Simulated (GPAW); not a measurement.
Computed results, one entry a study.

```xyz
5
Lattice="3.231 0.000 0.000 -1.615 2.798 0.000 0.000 0.000 23.549" Properties=species:S:1:pos:R:3 subject="Screening of a field by Ti2CCl2 MXene monolayer" method="GPAW, PAW setups; slab in vacuum (and 2 further levels or steps)" program="GPAW 26.7.0" settings_of_one_run="mode pw, cutoff 500 eV, PBE, k mesh (12, 12), fermi-dirac smearing, smearing width 0.05 eV, nbands 160, dipole on, probe 6.8 Å, vac 9 Å" cost="10 runs, 25 min in all on 1 thread of AMD EPYC 9B45 (Zen 5), shared host (the runs of this entry)" notes="This run has no spin polarisation, although Ti can carry a moment. The runs had no spin polarisation, so a magnetic state, which thin layers of d-metal atoms can have, wasn’t tested. The layer’s cell and atoms come from the relaxation; spin-orbit coupling and temperature are left out." work_function_both_faces="4.62 eV" dipole_along_the_normal="-1.0e-4 e Å" induced_dipole_per_field="0.345 e Å per V/Å" out_of_plane_polarisability_per_area_alpha_eps_0_a="6.91 Å"
Cl    0.000    1.865    9.000
Ti    1.615    0.933   10.684
C     0.000    0.000   11.774
Ti    0.000    1.865   12.865
Cl    1.615    0.933   14.549
```

[Logs are printed without paths, hosts, clocks, repeated set-up lines and the standing remarks that a program may print on its own settings, such as how far it seeks lower states.]

[Hosts, paths, dates, database ids (printed as entryN), source tags and the programs' standing remarks are cut or masked in the printed files.]
